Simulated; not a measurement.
# Electron–phonon scattering in Ag-Au-Ag stack of (111) layers, part 3 of 4

The plan: relax Ag-Au-Ag stack of (111) layers, check its phonons, and, if the lattice is stable, compute its Eliashberg function and ρ(T).

DFT PBE, scalar-relativistic, plane waves, PAW.

So far. Step 4 (Lattice stability: q 2×2×1, k 6×6×1): Among the solved wavevectors the lowest mode, translations apart, is 20.6 cm⁻¹, so these are real on this k mesh.

## Step 5: Electron–phonon run: q 3×3×1, k 9×9×1, scattering 18×18×1

Phonons, couplings and the Boltzmann equation in one run.

Input file input.yaml:

```yaml
crystal:
  lattice:
    - [2.8498812357, 0.0, 0.0]
    - [-1.4249406179, 2.4680695478, 0.0]
    - [0.0, 0.0, 33.22235726]
  atoms:
    - { symbol: Ag, position: [0.0, 0.0, 0.1601258045] }
    - { symbol: Au, position: [0.3333333333, 0.6666666667, 0.2364549252] }
    - { symbol: Ag, position: [0.6666666667, 0.3333333333, 0.3127840459] }
  periodic: [true, true, false]
kpoints:
  mp_grid: { grid: [9, 9, 1] }
hamiltonian:
  xc: pbe
scf:
  occupations: { method: methfessel_paxton, width: 0.2 }
output:
  eigenvalues: true
phonons:
  method: dfpt
  qmesh: [3, 3, 1]
  temperatures: { t_max: 1000, t_step: 50 }
  qpath:
    path:
      - [0.0, 0.0, 0.0]
      - [0.5, 0.0, 0.0]
      - [0.33333333, 0.33333333, 0.0]
      - [0.0, 0.0, 0.0]
    npoints: 10
  electrical_resistivity:
    mesh: [18, 18, 1]
    temperatures: [20.0, 50.0, 77.0, 100.0, 150.0, 200.0, 300.0, 400.0, 600.0, 800.0]
```

On the command line:

```
$ dft run input.yaml --threads 8 --pin off --max-ram 16384MiB --backend cpu --events-out ev --progress --plain --runs-dir out
```

Numbers of over 12 decimals in the logs are rounded to 6 here.

Log:

```text
[...]
Crystal: 3 atoms, lattice volume = 233.676 Å³
Basis set: ecut = 420 eV, 4587 PW (Γ), exchange–correlation on 40×40×450 points (8 copies of the dense FFT grid, shifted against one another)
Bands: 35, of which v1, the nominal top of the filled ones, is band 29 counted from 1 (28 counted from 0)
Symmetry: 12 space group operations
k-points: 12 of 81 (irreducible under 6 space group operations, time reversal used)
[...]
SCF iter   1: F=—  HF=-28329.796238 eV  |F-HF|=—  |Δ(HF+E_count)|=         —  Δρ=1.98e-3  dr2=5.12e-2  ethr=1.77e-3  ⟨swp⟩=13.8  Hψ=3068  notcnv=0
[...]
SCF iter  11: F=-28329.790653 eV  HF=-28329.790653 eV  |F-HF|=2.55e-10  |Δ(HF+E_count)|=  5.31e-10  S|Δr|=    0.00e0  Δρ=2.89e-8  dr2=2.67e-12  ethr=1.00e-12  ⟨swp⟩=20.4  Hψ=3382  notcnv=0
SCF 1 converged in 11 iterations: F = -28329.790653 eV  dr2 = 2.67e-12
[...]
WARN: eigensolver did not converge in 2 slots of this pass, the one above among them; of largest residual over every band (k=7): 1 band(s) unlocked (lowest unlocked band 34, counted from 0; max residual 4.30e-5 eV among the unlocked bands, 4.30e-5 eV over every band); of lowest unlocked band (k=7): band 34
[...]
k-points: 12 of 81
SCF iter   1: F=—  HF=-28329.796238 eV  |F-HF|=—  |Δ(HF+E_count)|=         —  Δρ=1.98e-3  dr2=5.12e-2  ethr=1.77e-3  ⟨swp⟩=13.8  Hψ=3068  notcnv=0
[...]
SCF iter  11: F=-28329.790653 eV  HF=-28329.790653 eV  |F-HF|=6.91e-11  |Δ(HF+E_count)|=  5.17e-10  S|Δr|=    0.00e0  Δρ=2.83e-8  dr2=2.61e-12  ethr=1.00e-12  ⟨swp⟩=3.8  Hψ=1178  notcnv=0
SCF 2 converged in 11 iterations: F = -28329.790653 eV  dr2 = 2.61e-12
[...]
SCF converged after 11 iterations
[...]
Free energy (F): -28329.790653 eV
[...]
Internal energy: -28329.784906 eV  (E = F + TS)
E sigma→0 (E₀):  -28329.789217 eV
Entropy (-TS):   -0.005747 eV (-1.916 meV/atom)
Fermi energy:    -4.481285 eV
[...]
--- Band table (eV; the first three rows and the last of 12) ---
  k-point 0: bands = [... 25 lower, -7.8593, -7.8593, -7.0523, -7.0523, -6.3045, -4.5460, -0.6593 (-0.6622°), -0.1679 (-0.1999°), ... 2 higher]
  k-point 1: bands = [... 25 lower, -7.9705, -7.8465, -7.1284, -7.0719, -5.9266, -3.8047, -0.4089 (-0.4111°), 0.1469 (0.1135°), ... 2 higher]
  k-point 2: bands = [... 25 lower, -8.0636, -7.6738, -7.1249, -6.8789, -5.1065, -2.2322, 0.3563 (0.3551°), 1.0871 (1.0497°), ... 2 higher]
  k-point 11: bands = [... 25 lower, -7.6303, -7.1425, -1.5443, -0.2012, -0.2012, 0.2448, 1.2674, 1.2674, ... 2 higher]
  ° read free of the cell's end (the report's vacuum.weakly_bound_levels)
[...]
ASR residual: 3.767e-5 → 0.000e0 eV/Å²; symmetrization residual: 5.258e-7 eV/Å²
[...]
ASR residual per site (eV/Å²): 1.35e-5 3.77e-5 1.40e-5
  Γ frequencies (cm⁻¹): 0.00 0.00 0.00 25.00 25.00 37.37 37.37 72.51 95.52
--- Phonons (arbitrary-q DFPT): 3 irreducible q on the 3×3×1 mesh ---
[...]
q = [0.3333, 0.3333, 0.0000] (star 2, 6 solved perturbations in 192 linear systems a pass and spin channel, the states on 45 of 81 k-point pairs; hermiticity 2.99e-6, symmetrization 2.77e-7, taken by the last average 1.06e-8): 50.97 50.97 57.19 120.18 120.18 129.27 136.65 136.65 139.88
[...]
interpolated dispersion: 31 rows × 9 modes
[...]
zero-point energy: 0.048798 eV/cell   skipped modes (ω ≤ 0): 3   left out of the sums: 4.57e-4 of the cell's modes: C_V's classical limit lies that fraction below 3 k_B per atom; for a crystal, a wire or a layer, F and S can be off by more, and a phonons.interpolated_qmesh denser along its periods is the remedy for the sampling
--- Electrical resistivity: potentials and phonons of a 3×3×1 supercell ---
  scattering by harmonic phonons alone, with no dipole-dipole term; scattering by other electrons, impurities, surfaces and spin disorder is left out, and so is spin–orbit coupling
  the resistivity is that of a variational response, whose dependence on the energy is improved iteratively
  tensors lie in the sheet's plane, the Hall coefficient along its normal; that, the resistivity and the plasma energy are of the whole cell, vacuum included; the cell is 33.222 Å high
  at the Fermi level of each mesh (of a tensor half of its trace):
           mesh   spin    states/(eV spin)  plasma energy (eV)         λ      λ_tr    ħω_log (meV)
        18×18×1                     0.4656              4.2961    0.2483    0.1588           5.396
          9×9×1                     0.4505              4.1835    0.2368    0.1554           5.488
  resistivity on the deck's mesh, µΩ·cm:
     T (K)       trace/2  mesh converged            xx            yy            zz    lowest order   relaxation time
     20.00     1.3519e-1              no     1.3519e-1     1.3519e-1      0.0000e0       2.0280e-1         2.1482e-1
     50.00      1.0272e0              no      1.0272e0      1.0272e0      0.0000e0        1.1981e0          1.5228e0
     77.00      1.9997e0              no      1.9997e0      1.9997e0      0.0000e0        2.2286e0          2.9250e0
    100.00      2.8187e0              no      2.8187e0      2.8187e0      0.0000e0        3.0955e0          4.0918e0
    150.00      4.5390e0              no      4.5390e0      4.5390e0      0.0000e0        4.9308e0          6.5359e0
    200.00      6.2161e0              no      6.2161e0      6.2161e0      0.0000e0        6.7369e0          8.9211e0
    300.00      9.5517e0              no      9.5517e0      9.5517e0      0.0000e0        1.0362e1          1.3672e1
    400.00      1.2914e1              no      1.2914e1      1.2914e1      0.0000e0        1.4048e1          1.8468e1
    600.00      1.9710e1              no      1.9710e1      1.9710e1      0.0000e0        2.1549e1          2.8187e1
    800.00      2.6581e1              no      2.6581e1      2.6581e1      0.0000e0        2.9192e1          3.8062e1
  sheet resistance at 20 K: 0.4069 Ω
  mean free path at 20 K (of a tensor half of its trace): 2843 nm by what each carries, 2231 by the Fermi surface alone
  Hall coefficient in a weak field at 20 K (along the normal): -3.973e-10 m³/C (as a tensor it moves by 25.9 % between the two finest meshes); by each state's relaxation time: -2.553e-10 m³/C; by a constant relaxation time: -4.719e-10 m³/C
  sheet resistance at 50 K: 3.092 Ω
[...]
sheet resistance at 77 K: 6.019 Ω
[...]
sheet resistance at 100 K: 8.484 Ω
[...]
sheet resistance at 150 K: 13.66 Ω
[...]
sheet resistance at 200 K: 18.71 Ω
[...]
sheet resistance at 300 K: 28.75 Ω
[...]
sheet resistance at 400 K: 38.87 Ω
[...]
sheet resistance at 600 K: 59.33 Ω
[...]
sheet resistance at 800 K: 80.01 Ω
[...]
the resistivity times a path that all electrons share, by the Fermi surface of the deck's mesh alone (half of the trace): 3.015e-15 Ω·m²
  not converged in the mesh (λ; λ_tr; the resistivity at 20 K by 10.68 %; the resistivity at 50 K by 5.01 %; the resistivity at 77 K by 3.79 %; the resistivity at 100 K by 3.33 %; the resistivity at 150 K by 2.88 %; the resistivity at 200 K by 2.65 %; the resistivity at 300 K by 2.42 %; the resistivity at 400 K by 2.37 %; the resistivity at 600 K by 2.80 %; the resistivity at 800 K by 2.98 %): between neighbouring me [...]
  vibrations of 9 cells: unjudged by the run; compare a larger repeat
  the changes of the potential over all sites missed a rigid shift's by 0.17 % (the site terms' by 0.02 %)
```

Run time: 2.6 min. Hardware: 8 threads of Arm Neoverse V1, shared host; peak memory 2.8 GiB.

This step gave:

```yaml
zero_point_energy: 0.04880 eV/cell
share_of_imaginary_modes_in_the_plain_interpolation_between_solved_wavevectors: 0
highest_frequency_solved_or_plainly_interpolated: 164.1 cm⁻¹
cell_height: 33.22 Å
sheet_resistance_300k: 28.75 Ω/square, mean in the plane
resistivity_at_300_k: 9.552 μΩ cm, mean of the axes, of the whole cell with its vacuum
coupling_constant_lambda: 0.2483
density_of_states_at_the_fermi_level: 0.4656 states/eV a spin and cell
log_mean_phonon_energy_omega_log: 5.396 meV
transport_coupling_constant_lambda_tr: 0.1588, 0.1588, 0 (xx, yy, zz)
drude_plasma_energy: 4.296, 4.296, 0 eV (xx, yy, zz), of the whole cell with its vacuum
second_moment_phonon_energy_omega: 8.881 meV, from the broadened α²F curve
```

Of the whole cell with its vacuum, so only the sheet resistance is a property of the layer; the means are those of the plane. Resistivity, by row:

```
T (K)  ρ_xx (μΩ cm)    ρ_yy  ρ_zz  ρ by Ziman's lowest order, mean  ρ by relaxation times, mean  within 2 % of the coarser mesh
   20        0.1352  0.1352     -                           0.2028                       0.2148                              no
   50         1.027   1.027     -                            1.198                        1.523                              no
   77             2       2     -                            2.229                        2.925                              no
  100         2.819   2.819     -                            3.095                        4.092                              no
  150         4.539   4.539     -                            4.931                        6.536                              no
  200         6.216   6.216     -                            6.737                        8.921                              no
  300         9.552   9.552     -                            10.36                        13.67                              no
  400         12.91   12.91     -                            14.05                        18.47                              no
  600         19.71   19.71     -                            21.55                        28.19                              no
  800         26.58   26.58     -                            29.19                        38.06                              no
```

The self-energy step met imaginary modes, so this run fell back to plain Fourier phonons and is not comparable with runs that kept it. Some states were left unconverged by the eigensolver. By its own test the run is not converged in the mesh. λ = 0.248 and 28.8 Ω per square at 300 K.

## Step 6: Resistivity: q 3×3×1, k 12×12×1, scattering 18×18×1

The next rung changes the k mesh of the density and its response.

input.yaml: that of step 5 with these lines changed.

```diff
@@ -11,3 +11,3 @@
 kpoints:
-  mp_grid: { grid: [9, 9, 1] }
+  mp_grid: { grid: [12, 12, 1] }
 hamiltonian:
```

The mesh is denser.

Log:

```text
[...]
Crystal: 3 atoms, lattice volume = 233.676 Å³
Basis set: ecut = 420 eV, 4587 PW (Γ), exchange–correlation on 40×40×450 points (8 copies of the dense FFT grid, shifted against one another)
Bands: 35, of which v1, the nominal top of the filled ones, is band 29 counted from 1 (28 counted from 0)
Symmetry: 12 space group operations
[...]
sheet resistance at 100 K: 8.009 Ω
[...]
sheet resistance at 150 K: 12.95 Ω
[...]
sheet resistance at 200 K: 17.74 Ω
[...]
sheet resistance at 300 K: 27.12 Ω
[...]
sheet resistance at 400 K: 36.43 Ω
[...]
sheet resistance at 600 K: 55.22 Ω
[...]
sheet resistance at 800 K: 74.49 Ω
[...]
vibrations of 9 cells: unjudged by the run; compare a larger repeat
[...]
[key lines of the parts left out:]
SCF converged after 11 iterations
Free energy (F): -28329.751069 eV
Fermi energy:    -4.770565 eV
```

Wall time 3.7 min (8 threads); peak memory 2.9 GiB.

Numbers from this step:

| Quantity | Value |
| --- | --- |
| zero point energy | 0.04960 eV/cell |
| highest frequency, solved or plainly interpolated | 165.3 cm⁻¹ |
| sheet resistance 300K | 27.12 Ω/square, mean in the plane |
| resistivity at 300 K | 9.009 μΩ cm, mean of the axes, of the whole cell with its vacuum |
| coupling constant λ | 0.2288 |
| density of states at the Fermi level | 0.4554 states/eV a spin and cell |
| log mean phonon energy ħω_log | 6.244 meV |
| transport coupling constant λ_tr | 0.1461, 0.1461, 0 (xx, yy, zz) |
| Drude plasma energy | 4.261, 4.261, 0 eV (xx, yy, zz), of the whole cell with its vacuum |
| second-moment phonon energy ħω₂ | 9.466 meV, from the broadened α²F curve |

The self-energy step met imaginary modes, so this run fell back to plain Fourier phonons and is not comparable with runs that kept it. Some states were left unconverged by the eigensolver. By its own test the run is not converged in the mesh. λ = 0.229 and 27.1 Ω per square at 300 K, against 0.248 and 28.8 in the run with q 3×3×1, k 9×9×1, scattering 18×18×1 (-7.9 % and -5.7 %). N(E_F) moves by -2.2 % and the coupling-weighted phonon energy by +6.6 %; λ goes as N/ω², which would give -13.9 % if the matrix elements stayed.

## Step 7: Resistivity: cutoff 550 eV

The cutoff alone departs from the run on q 3×3×1, k 9×9×1, scattering 18×18×1.

input.yaml: that of step 6 with these lines changed.

```diff
@@ -11,3 +11,3 @@
 kpoints:
-  mp_grid: { grid: [12, 12, 1] }
+  mp_grid: { grid: [9, 9, 1] }
 hamiltonian:
@@ -18,2 +18,4 @@
   eigenvalues: true
+basis:
+  ecutwfc: 550.0
 phonons:
```

A higher cutoff as a rule lowers the total energy; the question is whether the property still moves.

Log:

```text
[...]
Crystal: 3 atoms, lattice volume = 233.676 Å³
Basis set: ecut = 550 eV, 6991 PW (Γ), exchange–correlation on 48×48×512 points (8 copies of the dense FFT grid, shifted against one another)
Bands: 35, of which v1, the nominal top of the filled ones, is band 29 counted from 1 (28 counted from 0)
Symmetry: 12 space group operations
k-points: 12 of 81 (irreducible under 6 space group operations, time reversal used)
[...]
SCF iter   1: F=—  HF=-28329.801085 eV  |F-HF|=—  |Δ(HF+E_count)|=         —  Δρ=2.02e-3  dr2=5.02e-2  ethr=1.77e-3  ⟨swp⟩=14.2  Hψ=3139  notcnv=0
[...]
SCF iter  11: F=-28329.795908 eV  HF=-28329.795908 eV  |F-HF|=1.09e-10  |Δ(HF+E_count)|=  2.91e-10  S|Δr|=    0.00e0  Δρ=3.60e-8  dr2=3.12e-12  ethr=1.00e-12  ⟨swp⟩=20.8  Hψ=3430  notcnv=0
SCF 1 converged in 11 iterations: F = -28329.795908 eV  dr2 = 3.12e-12
[...]
k-points: 12 of 81
SCF iter   1: F=—  HF=-28329.801085 eV  |F-HF|=—  |Δ(HF+E_count)|=         —  Δρ=2.02e-3  dr2=5.02e-2  ethr=1.77e-3  ⟨swp⟩=14.2  Hψ=3139  notcnv=0
[...]
SCF iter  11: F=-28329.795908 eV  HF=-28329.795908 eV  |F-HF|=5.09e-11  |Δ(HF+E_count)|=  2.91e-10  S|Δr|=    0.00e0  Δρ=3.57e-8  dr2=3.12e-12  ethr=1.00e-12  ⟨swp⟩=3.9  Hψ=1203  notcnv=0
SCF 2 converged in 11 iterations: F = -28329.795908 eV  dr2 = 3.12e-12
[...]
SCF converged after 11 iterations
[...]
Free energy (F): -28329.795908 eV
[...]
Internal energy: -28329.790160 eV  (E = F + TS)
E sigma→0 (E₀):  -28329.794471 eV
Entropy (-TS):   -0.005748 eV (-1.916 meV/atom)
Fermi energy:    -4.480972 eV
[...]
--- Band table (eV; the first three rows and the last of 12) ---
  k-point 0: bands = [... 25 lower, -7.8594, -7.8594, -7.0520, -7.0520, -6.3041, -4.5457, -0.6591 (-0.6620°), -0.1670 (-0.1990°), ... 2 higher]
  k-point 1: bands = [... 25 lower, -7.9706, -7.8466, -7.1280, -7.0716, -5.9264, -3.8045, -0.4087 (-0.4110°), 0.1479 (0.1145°), ... 2 higher]
  k-point 2: bands = [... 25 lower, -8.0636, -7.6735, -7.1246, -6.8785, -5.1063, -2.2320, 0.3564 (0.3552°), 1.0881 (1.0507°), ... 2 higher]
  k-point 11: bands = [... 25 lower, -7.6302, -7.1422, -1.5444, -0.2010, -0.2010, 0.2449, 1.2678, 1.2678, ... 2 higher]
  ° read free of the cell's end (the report's vacuum.weakly_bound_levels)
[...]
ASR residual: 2.250e-5 → 0.000e0 eV/Å²; symmetrization residual: 3.678e-7 eV/Å²
[...]
ASR residual per site (eV/Å²): 2.24e-5 1.82e-5 2.25e-5
  Γ frequencies (cm⁻¹): 0.00 0.00 0.00 24.99 24.99 37.35 37.35 72.48 95.48
--- Phonons (arbitrary-q DFPT): 3 irreducible q on the 3×3×1 mesh ---
[...]
interpolated dispersion: 31 rows × 9 modes
[...]
--- Electrical resistivity: potentials and phonons of a 3×3×1 supercell ---
[...]
at the Fermi level of each mesh (of a tensor half of its trace):
[...]
18×18×1                     0.4656              4.2960    0.2485    0.1590           5.396
          9×9×1                     0.4505              4.1833    0.2371    0.1556           5.489
  resistivity on the deck's mesh, µΩ·cm:
[...]
20.00     1.3545e-1              no     1.3545e-1     1.3545e-1      0.0000e0       2.0313e-1         2.1520e-1
     50.00      1.0291e0              no      1.0291e0      1.0291e0      0.0000e0        1.2001e0          1.5254e0
     77.00      2.0031e0              no      2.0031e0      2.0031e0      0.0000e0        2.2320e0          2.9294e0
    100.00      2.8233e0              no      2.8233e0      2.8233e0      0.0000e0        3.1001e0          4.0978e0
    150.00      4.5460e0              no      4.5460e0      4.5460e0      0.0000e0        4.9380e0          6.5450e0
    200.00      6.2255e0              no      6.2255e0      6.2255e0      0.0000e0        6.7467e0          8.9333e0
    300.00      9.5659e0              no      9.5659e0      9.5659e0      0.0000e0        1.0377e1          1.3691e1
    400.00      1.2934e1              no      1.2934e1      1.2934e1      0.0000e0        1.4068e1          1.8493e1
    600.00      1.9739e1              no      1.9739e1      1.9739e1      0.0000e0        2.1580e1          2.8225e1
    800.00      2.6620e1              no      2.6620e1      2.6620e1      0.0000e0        2.9233e1          3.8113e1
  sheet resistance at 20 K: 0.4077 Ω
[...]
sheet resistance at 50 K: 3.098 Ω
[...]
sheet resistance at 77 K: 6.029 Ω
[...]
sheet resistance at 100 K: 8.498 Ω
[...]
sheet resistance at 150 K: 13.68 Ω
[...]
sheet resistance at 200 K: 18.74 Ω
[...]
sheet resistance at 300 K: 28.79 Ω
[...]
sheet resistance at 400 K: 38.93 Ω
[...]
sheet resistance at 600 K: 59.42 Ω
[...]
sheet resistance at 800 K: 80.13 Ω
[...]
vibrations of 9 cells: unjudged by the run; compare a larger repeat
[...]
```

It took 3.6 min on 8 threads; peak memory 3.6 GiB; 27 min of CPU time.

Numbers from this step:

* zero point energy: 0.04877 eV/cell
* highest frequency, solved or plainly interpolated: 164 cm⁻¹
* sheet resistance 300K: 28.79 Ω/square, mean in the plane
* resistivity at 300 K: 9.566 μΩ cm, mean of the axes, of the whole cell with its vacuum
* coupling constant λ: 0.2485
* density of states at the Fermi level: 0.4656 states/eV a spin and cell
* log mean phonon energy ħω_log: 5.396 meV
* transport coupling constant λ_tr: 0.159, 0.159, 0 (xx, yy, zz)
* Drude plasma energy: 4.296, 4.296, 0 eV (xx, yy, zz), of the whole cell with its vacuum
* second-moment phonon energy ħω₂: 8.878 meV, from the broadened α²F curve

Some points of the scattering mesh along the symmetry lines, up to three branches each (those of largest λ), at most 39 rows; the frequencies are those of the scattering step, which can differ from the solved and plainly interpolated ones; single rows converge slowly. Mode couplings:

```
    q1      q2  q3  branch  ħω (meV)     λ_q  half width (meV)
0.3333       0   0       1      3.94  0.0435           9.89e-4
0.3333       0   0       2      6.64  0.0422           0.00272
0.3333       0   0       4      8.44  0.0268           0.00279
0.3889  0.2222   0       2      6.19  0.0219           0.00123
0.3889  0.2222   0       4     12.54  0.0351           0.00806
0.3889  0.2222   0       5     14.25   0.024           0.00713
0.2778  0.2778   0       3      7.39  0.0249           0.00199
0.2778  0.2778   0       4     12.87   0.034           0.00825
0.2778  0.2778   0       8     17.92  0.0219            0.0103
0.1111  0.1111   0       1      2.42    0.23           0.00197
0.1111  0.1111   0       3       6.9  0.0832           0.00579
0.1111  0.1111   0       6       9.2  0.0552           0.00683
```

The self-energy step met imaginary modes, so this run fell back to plain Fourier phonons and is not comparable with runs that kept it. Some states were left unconverged by the eigensolver. By its own test the run is not converged in the mesh. λ = 0.248 and 28.8 Ω per square at 300 K, against 0.248 and 28.8 in the run with q 3×3×1, k 9×9×1, scattering 18×18×1 (+0.1 % and +0.1 %).

[end of part 3 of 4]

[Logs are printed without paths, hosts, clocks, repeated set-up lines and the standing remarks that a program may print on its own settings, such as how far it seeks lower states.]

[Hosts, paths, dates, database ids (printed as entryN), source tags and the programs' standing remarks are cut or masked in the printed files.]
